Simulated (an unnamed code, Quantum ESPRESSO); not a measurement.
## Ga1-xAlxN: cell size against composition

Does the cell follow a straight line between the end members?

Calculated with the unnamed code, PBEsol, PAW files of the set soft_1, cutoff 600 eV, Fermi–Dirac smearing 0.02 eV, k-mesh 5×5×5, no spin polarisation, no spin-orbit coupling.

Each composition is one ordered cell of the wurtzite structure with 8 sites to fill (x is the share of Al on the Ga sites), chosen so that its near-neighbour pairs are as close to random as the cell allows, with cell and atoms relaxed. The cell at x = 0.125: a = 6.3462 Å, b = 6.3462 Å, c = 5.1643 Å, α = 90.00°, β = 90.00°, γ = 120.00°.

```
atom       x       y       z
  Ga  0.3325  0.1675  0.5001
  Ga  0.1673  0.8336  0.0006
  Ga  0.3325  0.6650  0.5001
  Ga  0.6664  0.3327  0.0006
  Ga  0.8350  0.1675  0.5001
  Ga  0.6664  0.8336  0.0006
  Ga  0.8333  0.6667  0.5003
  Al  0.1667  0.3333  0.0011
   N  0.3299  0.1701  0.1212
   N  0.1667  0.3333  0.6332
   N  0.3299  0.6598  0.1212
   N  0.1672  0.8336  0.6226
   N  0.8402  0.1701  0.1212
   N  0.6664  0.3328  0.6226
   N  0.8333  0.6667  0.1232
   N  0.6664  0.8336  0.6226
```

| x | formula | space group | volume for each atom (Å³) |
| --- | --- | --- | --- |
| 0 | GaN | P6_3mc | 11.372 |
| 0.125 | AlGa7N8 | P3m1 | 11.258 |
| 0.25 | AlGa3N4 | Cmc2_1 | 11.143 |
| 0.5 | AlGaN2 | Cc | 10.916 |
| 0.625 | Al5Ga3N8 | Cm | 10.802 |
| 0.75 | Al3GaN4 | Cmc2_1 | 10.688 |
| 0.875 | Al7GaN8 | P3m1 | 10.575 |
| 1 | AlN | P6_3mc | 10.459 |

**Question.** Fit the trend and give the value at x = 0.375, a row left out above.

The law is y = (1 − x) y0 + x y1 − b x(1 − x). With w = x(1 − x) and δ the distance of each inner row from the straight line, b = −Σδw/Σw².

```
    x       w       δ
0.125  0.1094   0.000
 0.25  0.1875  −0.001
  0.5  0.2500   0.001
0.625  0.2344   0.001
 0.75  0.1875   0.001
0.875  0.1094   0.002
```

Σδw = 0.0004902 and Σw² = 0.2117, so b = −0.002 Å³. At x = 0.375 the law gives 11.030 Å³. The run itself gives 11.030 Å³, so the estimate misses by 0.000 Å³, a rounding's worth.

At x = 0.5 the bowing term is 0.01 % of the value there, against 8.0 % between the ends, so the straight line holds well.

The two axes need not move alike: c/a of the primitive wurtzite cell runs 1.629 (x = 0), 1.620 (x = 0.5), 1.601 (x = 1).

One small ordered cell stands for each composition, so a random alloy may differ.

The same fit over all rows at other levels or in other programs gives b = 0.004 Å³ with r2SCAN (unnamed code) and −0.001 Å³ with PBEsol (Quantum ESPRESSO, GBRV).

Wall times in the study that this comes from, which may hold more runs than are used here (16 atoms, k-mesh 5×5×5), on shared hosts:

| program | run | level | formula | cutoff | hardware | runs | wall time |
| --- | --- | --- | --- | --- | --- | --- | --- |
| unnamed code | cell relaxation and bands | PBEsol | various | 600 eV | 4 threads of Arm Neoverse V1 | 4 | 71 s to 2.9 min each |
| unnamed code | cell relaxation and bands | PBEsol | AlGa3N4 | 600 eV | 4 threads of AMD EPYC 7B13 (Zen 3) | 1 | 99 s |
| unnamed code | cell relaxation and bands | PBEsol | AlGaN2 | 600 eV | 4 threads of Intel Xeon Platinum 8581C at 2.10GHz (Emerald Rapids) | 1 | 67 s |
| unnamed code | cell relaxation and bands | PBEsol | Al5Ga3N8 | 600 eV | 4 threads of AMD EPYC 9B14 (Zen 4) | 1 | 69 s |
| unnamed code | cell relaxation and bands | PBEsol | Al7GaN8; AlN | 600 eV | 4 threads of Arm Neoverse V2 | 2 | 24 to 44 s each |
| unnamed code | cell relaxation and bands | r2SCAN | various | 600 eV | 4 threads of Arm Neoverse V1 | 4 | 51 s to 3.4 min each |
| unnamed code | cell relaxation and bands | r2SCAN | various | 600 eV | 4 threads of Arm Neoverse V2 | 5 | 68 s to 3.7 min each |

[Logs are printed without paths, hosts, clocks, repeated set-up lines and the standing remarks that a program may print on its own settings, such as how far it seeks lower states.]

[This study's Quantum ESPRESSO runs used version 7.5.]
